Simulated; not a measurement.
# linear K chain: one chain at several levels of theory, part 3 of 4

Aim: how far do the period, the moment and the conductance of the linear K chain depend on the functional, the datasets and spin-orbit coupling, and at what cost?

DFT PBE, plane waves, PAW; relaxation of a chain's period (the session's first sound run).

So far, conductance of the lead as this run defines it (G₀): step 3 (bands of the perfect wire, level PBE, k-mesh 1×1×19) 1.000; step 5 (RPBE, another cell) 1.000.

**7. The wire at its relaxed period, level LDA, k-mesh 1×1×20**

This step: DFT LDA, plane waves, PAW; channels and complex bands of a perfect chain.

The channels are counted again under LDA, at the period that it gave.

Contents of input.yaml:

```yaml
crystal:
  lattice:
    - [7.5, 0.0, 0.0]
    - [0.0, 7.5, 0.0]
    - [0.0, 0.0, 4.081766268]
  atoms:
    - { symbol: K, position: [0.5, 0.5, 0.0] }
kpoints:
  mp_grid: { grid: [1, 1, 20] }
  band_path: { path: ["Γ", Z], npoints: 60 }
scf:
  occupations: { method: fermi_dirac, width: 0.05 }
hamiltonian:
  xc: lda
output:
  transmission:
    e_range: [-2, 2]
    de: 0.035
    kmesh: [1, 1]
    reduced_basis: true
    leads: [[0, 0]]
  dos: { projected: true, e_range: [-6, 4] }
```

Run with:

```bash
dft run input.yaml --threads 4 --pin off --max-ram 8192MiB --backend cpu --events-out ev --progress --plain --runs-dir out
```

Numbers of over 12 decimals in the logs are rounded to 6 here.

What it wrote:

```text
[...]
Crystal: 1 atoms, lattice volume = 229.599 Å³
Basis set: ecut = 420 eV, 4469 PW (Γ)
Bands: 9, of which v1, the nominal top of the filled ones, is band 5 counted from 1 (4 counted from 0)
Symmetry: 16 space group operations
[...]
k-points: 11 of 20
[...]
Fermi energy:    -1.532335 eV
[...]
--- Band table (eV; the first three rows and the last of 11) ---
[...]
--- Transmission ---
  basis      : 497 plane waves across, 6 finite elements along
  points     : 1, standing for a mesh of 1 x 1
[...]
crystal 0  : K1, at the sites [0, 0], period 4.0818 Å: whole cells are its period
[...]
filled         : 0.4 meV over the level at which it is neutral
    channels       : 1.000000e0 a spin
[...]
[key lines of the parts left out:]
SCF converged after 6 iterations
Free energy (F): -1495.959286 eV
```

Wall time 13 s (4 threads of Arm Neoverse V2, shared host); peak memory 0.41 GiB; 34 s of CPU time.

Open channels of the lead, one spin against energy, zero at the Fermi level:

energy (eV), open channels of the lead, one spin and a bar:
```
    -2.00       0.00 
    -1.90       0.00 
    -1.79       0.00 
    -1.69       0.00 
    -1.58       0.00 
    -1.48       0.00 
    -1.37       0.00 
    -1.23       0.00 
    -1.12       0.00 
    -1.02       0.00 
    -0.92       0.00 
    -0.81       0.00 
    -0.70       0.00 
    -0.60       1.00 ##############################
    -0.49       1.00 ##############################
    -0.39       1.00 ##############################
    -0.28       1.00 ##############################
    -0.18       1.00 ##############################
    -0.07       1.00 ##############################
    -0.01       1.00 ##############################
     0.07       1.00 ##############################
     0.17       1.00 ##############################
     0.28       1.00 ##############################
     0.38       1.00 ##############################
     0.48       1.00 ##############################
     0.59       1.00 ##############################
     0.69       1.00 ##############################
     0.80       1.00 ##############################
     0.91       1.00 ##############################
     1.01       1.00 ##############################
     1.11       1.00 ##############################
     1.22       1.00 ##############################
     1.36       1.00 ##############################
     1.47       1.00 ##############################
     1.57       1.00 ##############################
     1.68       0.00 
     1.78       0.00 
     1.89       1.00 ##############################
     1.99       1.00 ##############################
```

At the computed energy nearest the Fermi level there are 1 channel a spin, and the thermal average gives 1.000 G₀.

**8. Relaxing the period**

This step: DFT PBEsol, plane waves, PAW; relaxation of a chain's period.

The relaxation is repeated under another functional. PBEsol weakens PBE's gradient terms and usually lands between LDA and PBE.

Contents of input.yaml:

```yaml
crystal:
  lattice:
    - [7.5, 0.0, 0.0]
    - [0.0, 7.5, 0.0]
    - [0.0, 0.0, 3.7758]
  atoms:
    - { symbol: K, position: [0.5, 0.5, 0.0], spin: 0.5 }
magnetization:
  spin_polarized: true
kpoints:
  mp_grid: { grid: [1, 1, 22] }
scf:
  occupations: { method: fermi_dirac, width: 0.05 }
hamiltonian:
  xc: pbesol
relax:
  cell: { fix: [a, b, alpha, beta, gamma] }
  max_steps: 60
```

What it wrote:

```text
[...]
Crystal: 1 atoms, lattice volume = 212.389 Å³
Basis set: ecut = 420 eV, 4149 PW (Γ), exchange–correlation on 108×108×54 points (8 copies of the dense FFT grid, shifted against one another)
Bands: 9, of which v1, the nominal top of the filled ones, is band 5 counted from 1 (4 counted from 0)
Symmetry: 16 space group operations
[...]
-0.509265       0.000000       0.000000
        0.000000      -0.509265       0.000000
        0.000000       0.000000       0.007233
  P = ⅓ Tr σ = -0.3371 GPa (-3.371 kbar)
--- Relaxed structure (6 steps of the walk, 6 accepted, 1 SCFs on fresh bases) ---
[...]
cell:  # Å, volume = 239.1774 Å³
    - [7.5, 0.0, 0.0]
    - [0.0, 7.5, 0.0]
    - [0.0, 0.0, 4.252042]
  atoms:
    - { symbol: K, position: [0.5, 0.5, 0.0] }
[key lines of the parts left out:]
SCF converged after 5 iterations
Magnetization: -0.0000 μB (4.5000 up, 4.5000 down)
Free energy (F): -1515.774043 eV
Fermi energy:    -1.475663 eV
```

Wall time 11 s (4 threads); peak memory 0.41 GiB; 28 s of CPU time.

Relaxation path:

| step | energy less that of the first step (eV) | largest force component (eV/Å) | pressure (GPa) | volume (Å³) |
| --- | --- | --- | --- | --- |
| 1 | 0.0000 | 0.0000 | -0.19 | 212.39 |
| 2 | -0.0066 | 0.0000 | -0.20 | 214.29 |
| 3 | -0.0320 | 0.0000 | -0.27 | 224.65 |
| 4 | -0.0426 | 0.0000 | -0.32 | 235.00 |
| 5 | -0.0434 | 0.0000 | -0.34 | 238.01 |
| 6 | -0.0435 | 0.0000 | -0.34 | 239.18 |
| 7* | -0.0437 | 0.0000 | -0.34 | 239.18 |

Relaxation steps marked * repeat the geometry before them on a plane-wave basis chosen anew for their cell, so energy and pressure can jump there.

| cell as run | before | after | change |
| --- | --- | --- | --- |
| c (Å) | 3.776 | 4.252 | +12.6 % |

The relaxed structure:

```
K
1.0
     7.50000    0.00000    0.00000
     0.00000    7.50000    0.00000
     0.00000    0.00000    4.25204
K
1
Direct
  0.50000 0.50000 0.00000
```

The cell's length comes to 4.252 Å, -0.7 % against the first run, with no moment. That is +13 % against the start, more than a small adjustment.

The cell grew by 12.6 % in its periodic edges.

**9. The perfect wire, level PBEsol, k-mesh 1×1×19**

This step: DFT PBEsol, plane waves, PAW; channels and complex bands of a perfect chain.

The channels are counted again under PBEsol, at the period that it gave.

Contents of input.yaml:

```yaml
crystal:
  lattice:
    - [7.5, 0.0, 0.0]
    - [0.0, 7.5, 0.0]
    - [0.0, 0.0, 4.2520421571]
  atoms:
    - { symbol: K, position: [0.5, 0.5, 0.0] }
kpoints:
  mp_grid: { grid: [1, 1, 19] }
  band_path: { path: ["Γ", Z], npoints: 60 }
scf:
  occupations: { method: fermi_dirac, width: 0.05 }
hamiltonian:
  xc: pbesol
output:
  transmission:
    e_range: [-2, 2]
    de: 0.035
    kmesh: [1, 1]
    reduced_basis: true
    leads: [[0, 0]]
  dos: { projected: true, e_range: [-6, 4] }
```

What it wrote:

```text
[...]
Crystal: 1 atoms, lattice volume = 239.177 Å³
Basis set: ecut = 420 eV, 4647 PW (Γ)
Bands: 9, of which v1, the nominal top of the filled ones, is band 5 counted from 1 (4 counted from 0)
Symmetry: 16 space group operations
[...]
k-points: 10 of 19
[...]
Fermi energy:    -1.467205 eV
[...]
--- Band table (eV; the first three rows and the last of 10) ---
[...]
--- Transmission ---
  basis      : 497 plane waves across, 6 finite elements along
  points     : 1, standing for a mesh of 1 x 1
[...]
crystal 0  : K1, at the sites [0, 0], period 4.2520 Å: whole cells are its period
[...]
filled         : 12.7 meV over the level at which it is neutral
    channels       : 1.000000e0 a spin
[...]
[key lines of the parts left out:]
SCF converged after 6 iterations
Free energy (F): -1515.773715 eV
```

It took 14 s on 4 threads; peak memory 0.43 GiB; 39 s of CPU time.

The open channels of the lead, one spin by energy, zero at the Fermi level:

| energy (eV) | open channels of the lead, one spin |
| --- | --- |
| -0.705 | 0 |
| -0.600 | 1 |
| -0.495 | 1 |
| -0.390 | 1 |
| -0.285 | 1 |
| -0.215 | 1 |
| -0.110 | 1 |
| -0.005 | 1 |
| 0.100 | 1 |
| 0.205 | 1 |
| 0.310 | 1 |
| 0.415 | 1 |
| 0.485 | 1 |
| 0.590 | 1 |
| 0.695 | 1 |
| 0.800 | 1 |
| 0.905 | 1 |
| 1.010 | 1 |
| 1.115 | 1 |
| 1.185 | 1 |
| 1.290 | 1 |
| 1.395 | 1 |
| 1.500 | 0 |
| 1.605 | 0 |
| 1.710 | 1 |
| 1.815 | 1 |
| 1.885 | 1 |

At the computed energy nearest the Fermi level there are 1 channel a spin, and the thermal average gives 1.000 G₀.

**10. The series together**

Times are for 4 threads of Arm Neoverse V2, shared host. The series side by side:

| no. | level | conductance of the lead as this run defines it (G₀) | time | memory (GiB) |
| --- | --- | --- | --- | --- |
| 1 | PBE | 1.0000 | 14 s | 0.42 |
| 2 | RPBE | 1.0000 | 14 s | 0.43 |
| 3 | LDA | 1.0000 | 13 s | 0.41 |
| 4 | PBEsol | 1.0000 | 14 s | 0.43 |

The runs together. Table of open channels of the lead by energy, zero at the Fermi level:

| energy (eV) | PBE | RPBE | LDA | PBEsol |
| --- | --- | --- | --- | --- |
| -0.810 | 0 | 0 | 0 | 0 |
| -0.600 | 0 | 0 | 1 | 1 |
| -0.390 | 1 | 1 | 1 | 1 |
| -0.215 | 1 | 1 | 1 | 1 |
| -0.005 | 1 | 1 | 1 | 1 |
| 0.205 | 1 | 1 | 1 | 1 |
| 0.415 | 1 | 1 | 1 | 1 |
| 0.590 | 1 | 1 | 1 | 1 |
| 0.800 | 1 | 1 | 1 | 1 |
| 1.010 | 1 | 1 | 1 | 1 |
| 1.185 | 1 | 1 | 1 | 1 |
| 1.395 | 1 | 0 | 1 | 1 |
| 1.605 | 0 | 1 | 1 | 0 |
| 1.815 | 1 | 1 | 1 | 1 |

**11. Relaxing the period, cutoff 690 eV**

This step: DFT PBE, plane waves, PAW (JTH); relaxation of a chain's period.

The same functional on other atomic datasets tests how far the result hangs on the treatment of the cores. Against the first PBE run of this kind, the cutoff is 690 eV against 420.

Contents of input.yaml:

```yaml
crystal:
  lattice:
    - [7.5, 0.0, 0.0]
    - [0.0, 7.5, 0.0]
    - [0.0, 0.0, 3.7758]
  atoms:
    - { symbol: K, position: [0.5, 0.5, 0.0], spin: 0.5 }
magnetization:
  spin_polarized: true
kpoints:
  mp_grid: { grid: [1, 1, 22] }
scf:
  occupations: { method: fermi_dirac, width: 0.05 }
hamiltonian:
  xc: pbe
  pseudopotentials: { kind: paw, source: jth }
relax:
  cell: { fix: [a, b, alpha, beta, gamma] }
  max_steps: 60
```

What it wrote:

```text
[...]
-0.482526       0.000000       0.000000
        0.000000      -0.482526       0.000000
        0.000000       0.000000       0.003562
  P = ⅓ Tr σ = -0.3205 GPa (-3.205 kbar)
--- Relaxed structure (6 steps of the walk, 6 accepted, 1 SCFs on fresh bases) ---
[...]
cell:  # Å, volume = 241.0816 Å³
    - [7.5, 0.0, 0.0]
    - [0.0, 7.5, 0.0]
    - [0.0, 0.0, 4.285895]
  atoms:
    - { symbol: K, position: [0.5, 0.5, 0.0] }
[key lines of the parts left out:]
SCF converged after 7 iterations
Magnetization: -0.0000 μB (4.5000 up, 4.5000 down)
Free energy (F): -1537.364464 eV
Fermi energy:    -1.462764 eV
```

It took 24 s on 4 threads; peak memory 0.64 GiB; 60 s of CPU time.

The cell's length comes to 4.286 Å, +0.1 % against the first run, with no moment. That is +14 % against the start, more than a small adjustment.

**12. The relaxed wire**

This step: DFT PBE, plane waves, PAW; relaxation of a chain's period.

No moment formed, so a run without spin should agree; this checks it and saves time.

input.yaml, the sections that differ from step 11:

```yaml
crystal:
  lattice:
    - [7.5, 0.0, 0.0]
    - [0.0, 7.5, 0.0]
    - [0.0, 0.0, 3.7758]
  atoms:
    - { symbol: K, position: [0.5, 0.5, 0.0] }
hamiltonian:
  xc: pbe
# kpoints, scf, relax: as in step 11
# magnetization: removed
```

What it wrote:

```text
[...]
Crystal: 1 atoms, lattice volume = 212.389 Å³
Basis set: ecut = 420 eV, 4149 PW (Γ), exchange–correlation on 108×108×54 points (8 copies of the dense FFT grid, shifted against one another)
Bands: 9, of which v1, the nominal top of the filled ones, is band 5 counted from 1 (4 counted from 0)
Symmetry: 16 space group operations
[...]
k-points: 12 of 22
[...]
--- Stress (GPa, compression-positive) ---
       -0.482884       0.000000       0.000000
        0.000000      -0.482884       0.000000
        0.000000       0.000000       0.006611
  P = ⅓ Tr σ = -0.3197 GPa (-3.197 kbar)
--- Relaxed structure (6 steps of the walk, 6 accepted, 1 SCFs on fresh bases) ---
[...]
cell:  # Å, volume = 240.8582 Å³
    - [7.5, 0.0, 0.0]
    - [0.0, 7.5, 0.0]
    - [0.0, 0.0, 4.281924]
  atoms:
    - { symbol: K, position: [0.5, 0.5, 0.0] }
[key lines of the parts left out:]
SCF converged after 5 iterations
Free energy (F): -1537.572087 eV
Fermi energy:    -1.464890 eV
```

It took 5.8 s on 4 threads; peak memory 0.38 GiB.

The cell's length comes to 4.282 Å, -0.0 % against the first run, with spin left out. That is +13 % against the start, more than a small adjustment.

**13. Comparing the runs**

Times are for 4 threads of Arm Neoverse V2, shared host. Results by setting:

| no. | level | cell length along the wire (Å) | time | memory (GiB) |
| --- | --- | --- | --- | --- |
| 1 | PBE | 4.282 | 11 s | 0.41 |
| 2 | RPBE | 4.402 | 11 s | 0.42 |
| 3 | LDA | 4.082 | 8.2 s | 0.37 |
| 4 | PBEsol | 4.252 | 11 s | 0.41 |
| 5 | PBE, JTH files | 4.286 | 24 s | 0.64 |
| 6 | PBE, no spin | 4.282 | 5.8 s | 0.38 |

**14. With spin-orbit coupling**

This step: DFT PBE, plane waves, fully relativistic PAW; channels of a perfect chain with spin-orbit coupling.

Spin-orbit coupling mixes the spins and splits bands that cross or touch without it, so it can open or close channels. Fully relativistic datasets take the place of the scalar ones. The window is narrow, since spinor matrices are twice as large.

Contents of input.yaml:

```yaml
crystal:
  lattice:
    - [7.5, 0.0, 0.0]
    - [0.0, 7.5, 0.0]
    - [0.0, 0.0, 4.2819328202]
  atoms:
    - { symbol: K, position: [0.5, 0.5, 0.0] }
kpoints:
  mp_grid: { grid: [1, 1, 19] }
  band_path: { path: ["Γ", Z], npoints: 60 }
scf:
  occupations: { method: fermi_dirac, width: 0.05 }
hamiltonian:
  xc: pbe
  pseudopotentials: { kind: paw_fr }
output:
  transmission:
    e_range: [-0.42, 0.42]
    de: 0.035
    kmesh: [1, 1]
    reduced_basis: false
    leads: [[0, 0]]
magnetization:
  noncollinear: true
  spin_orbit: true
```

What it wrote:

```text
[...]
non-collinear run that drives no moment, with spin-orbit: no starting moment large enough to seed its density (crystal.atoms[].spin), no starting occupations that ask for one, no magnetisation constraint and no magnetic field, so the semilocal B_xc is pinned to zero
Crystal: 1 atoms, lattice volume = 240.859 Å³
Basis set: ecut = 420 eV, 4679 PW (Γ)
Bands: 18, of which v1, the nominal top of the filled ones, is band 9 counted from 1 (8 counted from 0)
Symmetry: 16 space group operations + 16 with time reversal
[...]
k-points: 10 of 19
Projection manifold: j_resolved (fully-relativistic pseudo-atomic orbitals)
[...]
SCF iter   1: F=—  HF=-1537.588772 eV  |F-HF|=—  |Δ(HF+E_count)|=         —  Δρ=1.74e-3  dr2=2.36e-2  dr2_m=0.00e0 (ungated)  ethr=3.10e-3  |M|=0.00e0 ∫|m|=0.00e0 μB  |m|>n=0.0e0 m-floor=0.0e0 τ_xc=0.0e0  β_m=1.00  ⟨swp⟩=7.4  Hψ=594  notcnv=0
[...]
spin=Noncollinear: LDOS preconditioning applied to the charge; magnetization (m_x, m_y, m_z) channels mix plain (no charge-response kernel on spin).
SCF iter   2: F=—  HF=-1537.594515 eV  |F-HF|=—  |Δ(HF+E_count)|=   5.74e-3  Δρ=1.12e-3  dr2=3.73e-3  dr2_m=0.00e0 (ungated)  ethr=2.62e-4  |M|=0.00e0 ∫|m|=0.00e0 μB  |m|>n=0.0e0 m-floor=0.0e0 τ_xc=0.0e0  β_m=1.00  ⟨swp⟩=3.0  Hψ=234  notcnv=0  defer=8
[...]
SCF iter   6: F=-1537.595961 eV  HF=-1537.595961 eV  |F-HF|=1.51e-8  |Δ(HF+E_count)|=   7.07e-7  Δρ=1.44e-6  dr2=2.23e-8  dr2_m=0.00e0 (ungated)  ethr=1.11e-9  |M|=0.00e0 ∫|m|=0.00e0 μB  |m|>n=0.0e0 m-floor=0.0e0 τ_xc=0.0e0  ⟨swp⟩=7.2  Hψ=410  notcnv=0
SCF 1 converged in 6 iterations: F = -1537.595961 eV  dr2 = 2.23e-8
[...]
transmission: 6 of 6 steps passed
SCF converged after 6 iterations
Magnetization: |M| = 0.0000 μB,  M = (+0.0000, +0.0000, +0.0000) μB
Absolute magnetization: 0.0000 μB (∫|m|)
  site 0: m = (+0.0000, +0.0000, +0.0000) μB, |m| = 0.0000 μB  (R = 1.77 Å)
Free energy (F): -1537.595961 eV
[...]
Internal energy: -1537.588265 eV  (E = F + TS)
E sigma→0 (E₀):  -1537.592113 eV
Entropy (-TS):   -0.007696 eV (-7.696 meV/atom)
Fermi energy:    -1.456812 eV
[...]
--- Band table (eV; the first three rows and the last of 10) ---
  k-point 0: bands = [... 5 lower, -17.3706, -17.3412, -17.3412, -2.0554, -2.0554, 0.7715, 0.7715, 0.8227, ... 5 higher]
  k-point 1: bands = [... 5 lower, -17.3704, -17.3428, -17.3428, -2.0287, -2.0287, 0.7988, 0.7988, 0.8356, ... 5 higher]
  k-point 2: bands = [... 5 lower, -17.3697, -17.3476, -17.3476, -1.9490, -1.9490, 0.8729, 0.8729, 0.8798, ... 5 higher]
  k-point 9: bands = [... 5 lower, -17.3947, -17.3618, -17.3618, -0.1060, -0.1060, 0.3400, 0.3400, 1.4122, ... 5 higher]
--- Transmission ---
  basis      : 497 plane waves across, 6 finite elements along
  points     : 1, standing for a mesh of 1 x 1
[...]
crystal 0  : K1, at the sites [0, 0], period 4.2819 Å: whole cells are its period
[...]
filled         : 12.1 meV over the level at which it is neutral
    channels       : 2.000000e0 of both spins
[...]
```

Elapsed: 6.4 min, on 4 threads; peak memory 4.8 GiB.

Numbers from this step:

| Item | Value |
| --- | --- |
| energy at zero smearing | -1537.5921 eV |
| channels at the energy nearest the Fermi level, both spins | 2 |

The open channels of the lead, both spins stays at 2 for energy from -0.42 to 0.42 eV.

The slowest values at each energy, most degenerate partners merged, listed up to 1.5 1/Å. Table of Im kz of the slowest decaying states by energy, zero at the Fermi level:

| energy (eV) | decay 1 (Å⁻¹) | decay 2 (Å⁻¹) | decay 3 (Å⁻¹) | decay 4 (Å⁻¹) |
| --- | --- | --- | --- | --- |
| -0.420 | 0.716 | 0.864 | 0.957 | 0.959 |
| -0.385 | 0.712 | 0.858 | 0.952 | 0.954 |
| -0.350 | 0.707 | 0.853 | 0.946 | 0.949 |
| -0.315 | 0.702 | 0.847 | 0.941 | 0.943 |
| -0.280 | 0.697 | 0.842 | 0.935 | 0.937 |
| -0.245 | 0.693 | 0.836 | 0.930 | 0.932 |
| -0.210 | 0.688 | 0.830 | 0.924 | 0.926 |
| -0.175 | 0.683 | 0.825 | 0.918 | 0.920 |
| -0.140 | 0.678 | 0.819 | 0.912 | 0.915 |
| -0.105 | 0.673 | 0.813 | 0.907 | 0.909 |
| -0.070 | 0.668 | 0.807 | 0.901 | 0.903 |
| -0.035 | 0.663 | 0.802 | 0.895 | 0.897 |
| 0.000 | 0.658 | 0.796 | 0.889 | 0.891 |
| 0.035 | 0.653 | 0.790 | 0.883 | 0.885 |
| 0.070 | 0.648 | 0.784 | 0.877 | 0.879 |
| 0.105 | 0.643 | 0.778 | 0.871 | 0.873 |
| 0.140 | 0.638 | 0.772 | 0.865 | 0.867 |
| 0.175 | 0.633 | 0.766 | 0.858 | 0.861 |
| 0.210 | 0.628 | 0.759 | 0.852 | 0.854 |
| 0.245 | 0.622 | 0.753 | 0.846 | 0.848 |
| 0.280 | 0.617 | 0.747 | 0.839 | 0.842 |
| 0.315 | 0.612 | 0.741 | 0.833 | 0.835 |
| 0.350 | 0.606 | 0.734 | 0.826 | 0.829 |
| 0.385 | 0.601 | 0.728 | 0.820 | 0.822 |
| 0.420 | 0.595 | 0.721 | 0.813 | 0.816 |

Electronic bands along the path, in eV, zero at the Fermi level:

| point | band 9 | band 10 | band 11 | band 12 | band 13 | band 14 | band 15 | band 16 |
| --- | --- | --- | --- | --- | --- | --- | --- | --- |
| Γ | -0.60 | -0.60 | 2.23 | 2.23 | 2.28 | 2.28 | 2.29 | 2.29 |
| halfway | -0.01 | -0.01 | 2.54 | 2.54 | 2.55 | 2.55 | 2.75 | 2.75 |
| Z | 1.48 | 1.48 | 1.66 | 1.66 | 2.87 | 2.87 | 2.88 | 2.88 |

The electronic bands as a text plot (rows in eV, shown from -0.6 to 2.3 only):

```
    2.3 |***********                                  **
    2.1 |                                               **
    2.0 |                                                 **
    1.9 |                                                   **
    1.8 |                                                     **
    1.7 |                                                       *
    1.5 |
    1.4 |                                                     ***
    1.3 |                                                   **
    1.2 |                                                 **
    1.0 |                                               **
    0.9 |                                             **
    0.8 |                                           **
    0.7 |                                         **
    0.6 |                                       **
    0.4 |                                     **
    0.3 |                                  ***
    0.2 |                               ***
    0.1 |                            ***
   -0.1 |                          **
   -0.2 |                      ****
   -0.3 |                  ****
   -0.4 |             *****
   -0.5 |*************
         Γ                                                      Z
```

At the computed energy nearest the Fermi level there are 2 spinor channels, and the thermal average gives 1.000 G₀.

(Continued in part 4 of 4.)

[Logs are printed without paths, hosts, clocks, repeated set-up lines and the standing remarks that a program may print on its own settings, such as how far it seeks lower states.]

[Hosts, paths, dates, database ids (printed as entryN), source tags and the programs' standing remarks are cut or masked in the printed files.]
